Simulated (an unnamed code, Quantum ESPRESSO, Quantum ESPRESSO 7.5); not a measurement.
## Band edges of honeycomb AlAs, 1 layer under strain

Aim: band edges, gap and stiffness of honeycomb AlAs, 1 layer under biaxial strain.

Main program and level: Quantum ESPRESSO 7.5; plane-wave DFT, PBE, GBRV ultrasoft pseudopotentials (geometry by the unnamed code with PAW datasets; geometry under PBE).

Report form: the programs' logs are mostly left out.

## 1. The starting structure

The cell holds 2 atoms: 1 As and 1 Al. Its edges and angles: a = 4.070 Å, b = 4.070 Å, c = 15.500 Å, α = 90.0°, β = 90.0°, γ = 120.0°. It derives from AlAs. Vacuum lies along c.

This sheet is a model structure: its symmetry is held, and its stability is not tested here.

## 2. Geometry from the unnamed code

A relaxation in the unnamed code fixes the structure of this slab for the runs on it.

File input.yaml:

```yaml
crystal:
  lattice:
    - [4.07, 0.0, 0.0]
    - [-2.035, 3.5247233934, 0.0]
    - [0.0, 0.0, 15.5]
  atoms:
    - { symbol: As, position: [0.6666666667, 0.3333333333, 0.4838709677] }
    - { symbol: Al, position: [0.3333333333, 0.6666666667, 0.5161290323] }
kpoints:
  mp_grid: { grid: [12, 12, 1] }
hamiltonian:
  xc: pbe
scf:
  occupations: { method: fermi_dirac, width: 0.05 }
  convergence: { dr2_threshold: 1.0e-08 }
efield:
  axis: 3
  dipole_correction: true
  ramp_position: 0.97
  ramp_width: 0.04
relax:
  f_tol: 0.01
  cell: { fix: [c, alpha, beta] }
output:
  write_potential: true
  write_density: true
  volumetric_format: npy
```

The run is started by

```sh
> dft run input.yaml --threads 2 --pin off --max-ram 4096MiB --backend cpu --events-out ev --progress --plain --runs-dir out
```

Run time: 7.7 s. Hardware: 2 threads of Arm Neoverse V2, shared host; peak memory 0.42 GiB; 15 s of CPU time.

Relaxation path:

```tsv
step	energy less that of the first step (eV)	largest force component (eV/Å)	pressure (GPa)	volume (Å³)
1	0.0000	0.1097	-0.20	222.36
2	-0.0032	0.0585	-0.08	221.35
3	-0.0044	0.0077	0.00	220.95
4*	-0.0043	0.0077	0.00	220.95
```

Relaxation steps marked * repeat the geometry before them on a plane-wave basis chosen anew for their cell, so energy and pressure can jump there.

Forces are held to the 6 operations that the run works with; a distortion that breaks them can't arise in this run.

```tsv
cell as run	before	after	change
a (Å)	4.070	4.057	-0.3 %
b (Å)	4.070	4.057	-0.3 %
```

The atoms that moved most (Å, along periodic axes as changes of fractional coordinates times the final cell, across vacuum about the mean position):

```tsv
atom	dx	dy	dz	length
As1	0.000	0.000	0.027	0.027
Al2	0.000	0.000	-0.027	0.027
```

Final coordinates:

```cif
data_structure
_symmetry_space_group_name_H-M 'P 1'
_symmetry_Int_Tables_number 1
_cell_length_a 4.0571
_cell_length_b 4.0571
_cell_length_c 15.5000
_cell_angle_alpha 90.000
_cell_angle_beta 90.000
_cell_angle_gamma 120.000
_cell_volume 220.95
loop_
_atom_site_label
_atom_site_type_symbol
_atom_site_fract_x
_atom_site_fract_y
_atom_site_fract_z
_atom_site_occupancy
As1 As 0.66667 0.33333 0.48564 1
Al2 Al 0.33333 0.66667 0.51436 1
```

Numbers from this step:

| Property | Result |
| --- | --- |
| free energy | -5393.6076 eV |
| Fermi energy | -1.957 eV |
| gap by band count | 1.707 eV |
| symmetry operations | 6 |
| dipole along the normal | 0.06275 e·Å |
| vacuum level at the upper face over a Fermi level inside the gap | 3.912 eV |
| vacuum level at the lower face over a Fermi level inside the gap | 4.709 eV |

## 3. Running the series

Under ESM bc1 levels count from the vacuum, or from the mean of the two vacuum levels where the sheet has a dipole, so band edges at unlike strains can be compared.

Level of this step: plane-wave DFT, PBE, GBRV ultrasoft pseudopotentials (Quantum ESPRESSO 7.5).

File run.py:

```python
import json
import numpy as np
from ase import Atoms
from ase.calculators.espresso import Espresso, EspressoProfile

profile = EspressoProfile(command='mpirun -n 2 pw.x -nk 2', pseudo_dir='../pseudo')
pseudopotentials = {'Al': 'al_pbe_v1.uspp.F.UPF', 'As': 'as_pbe_v1.uspp.F.UPF'}
system = {'ecutwfc': 40, 'ecutrho': 200, 'occupations': 'smearing', 'smearing': 'fd', 'degauss': 0.002}


def calculator(name, kpts, **extra):
    data = dict(control=dict(tprnfor=True, verbosity='high', disk_io='none'),
                system=system | extra,
                electrons=dict(conv_thr=1e-09, mixing_beta=0.4, mixing_mode='plain',
                               electron_maxstep=100))
    return Espresso(profile=profile, directory=name, pseudopotentials=pseudopotentials, kpts=kpts, input_data=data)


def centre(atoms):
    z = atoms.positions[:, 2]
    atoms.positions[:, 2] -= (z.max() + z.min()) / 2  # ESM wants the slab about z = 0
    return atoms

sheet = Atoms(
    ['As', 'Al'],
    scaled_positions=[
        [0.6666666667, 0.3333333333, 0.4856398883],
        [0.3333333333, 0.6666666667, 0.5143601117]],
    cell=[
        [4.057143376669, 0.000000000000, 0.000000000000],
        [-2.028571688334, 3.513589230991, 0.000000000000],
        [0.000000000000, 0.000000000000, 15.500000000000]],
    pbc=True)

rows = []
for strain in [-0.03, -0.015, 0.0, 0.015, 0.03]:
    atoms = sheet.copy()
    atoms.set_cell(sheet.cell.array * [[1 + strain], [1 + strain], [1]], scale_atoms=True)
    atoms = centre(atoms)
    atoms.calc = calculator(f's{strain:+.3f}', (12, 12, 1), assume_isolated='esm', esm_bc='bc1', nbnd=8)
    energy = atoms.get_potential_energy()
    levels = np.array([atoms.calc.get_eigenvalues(kpt=i) for i in range(len(atoms.calc.get_ibz_k_points()))])
    top, bottom = levels[:, 3].max(), levels[:, 4].min()
    direct = (levels[:, 4] - levels[:, 3]).min()
    rows.append([strain, energy, top, bottom, direct])
    print(f'strain {strain:+.3f}: E = {energy:.5f} eV, valence top {top:.3f}, conduction bottom {bottom:.3f}, '
          f'gap {bottom - top:.3f}, least direct gap {direct:.3f} eV')

x, energy, top, bottom, direct = np.array(rows).T
area = np.linalg.norm(np.cross(*sheet.cell[:2]))
stiffness = np.polyfit(x, energy, 2)[0] / area * 16.0218  # C11 + C12, heights clamped
print(f'valence and conduction edges move by {np.polyfit(x, top, 1)[0]:.2f} and {np.polyfit(x, bottom, 1)[0]:.2f} eV per unit biaxial strain')
print(f'C11 + C12 with clamped heights: {stiffness:.1f} N/m')
json.dump(dict(rows=rows, stiffness=stiffness), open('result.json', 'w'))
```

The run is started by

```sh
> OMP_NUM_THREADS=1 python run.py
```

Read from the output:

* biaxial stiffness: 85.44 N/m

Band edge from the vacuum level against biaxial strain:

```tsv
biaxial strain (%)	valence top (eV)	conduction bottom (eV)
-3.00	-5.19	-3.04
-1.50	-5.19	-3.22
0.00	-5.19	-3.50
1.50	-5.19	-3.78
3.00	-5.18	-4.06
```

Table of gap by biaxial strain:

```tsv
biaxial strain (%)	on the mesh (eV)	least direct (eV)
-3.00	2.15	2.24
-1.50	1.97	2.19
0.00	1.69	2.14
1.50	1.41	2.04
3.00	1.13	1.80
```

Energy over the lowest against biaxial strain:

```tsv
biaxial strain (%)	energy over the lowest (meV)
-3.00	80.1
-1.50	20.4
0.00	0
1.50	13.7
3.00	56.7
```

## 4. The script: vdW-DF-cx, GBRV ultrasoft

Level of this step: plane-wave DFT, vdW-DF-cx, GBRV ultrasoft pseudopotentials made under PBE (Quantum ESPRESSO 7.5). input_dft overrides the functional of the files.

run.py, as its differences from the input of step 3:

```diff
@@ -7,3 +7,3 @@
 pseudopotentials = {'Al': 'al_pbe_v1.uspp.F.UPF', 'As': 'as_pbe_v1.uspp.F.UPF'}
-system = {'ecutwfc': 40, 'ecutrho': 200, 'occupations': 'smearing', 'smearing': 'fd', 'degauss': 0.002}
+system = {'ecutwfc': 40, 'ecutrho': 200, 'input_dft': 'vdw-df-cx', 'occupations': 'smearing', 'smearing': 'fd', 'degauss': 0.002}
```

The run is started by

```sh
> OMP_NUM_THREADS=1 python run.py
```

Read from the output:

```
biaxial stiffness : 83.76 N/m
```

Table of band edge from the vacuum level by biaxial strain:

```tsv
biaxial strain (%)	valence top (eV)	conduction bottom (eV)
-3.00	-5.27	-3.12
-1.50	-5.27	-3.33
0.00	-5.27	-3.59
1.50	-5.26	-3.87
3.00	-5.26	-4.13
```

The gap by biaxial strain:

```tsv
biaxial strain (%)	on the mesh (eV)	least direct (eV)
-3.00	2.15	2.25
-1.50	1.94	2.19
0.00	1.67	2.14
1.50	1.40	2.02
3.00	1.12	1.79
```

Table of energy over the lowest by biaxial strain:

```tsv
biaxial strain (%)	energy over the lowest (meV)
-3.00	54.7
-1.50	8.06
0.00	0
1.50	25.3
3.00	79.3
```

## 5. The arithmetic

Under equal strain ε in the plane, E = A (C11 + C12) ε². From the points at ±1.5 %: d²E/dε² = (20.38 + 13.68 − 2 × 0.00) meV / 0.015² = 151 eV, and 151/(2 × 14.255 Å²) × 16.02 = 85 N/m.

## 6. Summary of results

* C11 + C12, heights clamped, PBE, GBRV ultrasoft: 85 N/m
* gap on the mesh at zero strain, PBE, GBRV ultrasoft: 1.69 eV
* valence top below the mean of the two vacuum levels at zero strain, PBE, GBRV ultrasoft: 5.19 eV
* shift of the valence top per unit biaxial strain, PBE, GBRV ultrasoft: 0.1 eV
* C11 + C12, heights clamped, vdW-DF-cx, GBRV ultrasoft (made under PBE): 84 N/m
* gap on the mesh at zero strain, vdW-DF-cx, GBRV ultrasoft (made under PBE): 1.67 eV
* valence top below the mean of the two vacuum levels at zero strain, vdW-DF-cx, GBRV ultrasoft (made under PBE): 5.27 eV
* shift of the valence top per unit biaxial strain, vdW-DF-cx, GBRV ultrasoft (made under PBE): 0.3 eV

The sheet's biaxial stiffness comes to 85 N/m and its gap at zero strain to 1.69 eV (PBE, GBRV ultrasoft). From −3 % to +3 % the gap on the mesh goes from 2.15 to 1.13 eV; it is indirect at every strain. The conduction bottom bends along the series, so the script's straight-line slope describes it poorly. Heights are clamped under strain, which makes a sheet with several atomic planes too stiff. Semilocal gaps are too small. The sheet carries a dipole, so the two faces have unlike vacuum levels and the zero lies between them. Spin-orbit coupling is left out; depending on the atoms that carry the levels of interest, it can split and shift them by tens to hundreds of meV.

[Logs are printed without paths, hosts, clocks, repeated set-up lines and the standing remarks that a program may print on its own settings, such as how far it seeks lower states.]

[Hosts, paths, dates, database ids (printed as entryN), source tags and the programs' standing remarks are cut or masked in the printed files.]

[Maps of the electrostatic potential energy from the unnamed code leave out the sawtooth potential of an applied field or a dipole correction, so their vacuum need not be flat; planar profiles and work functions include it.]
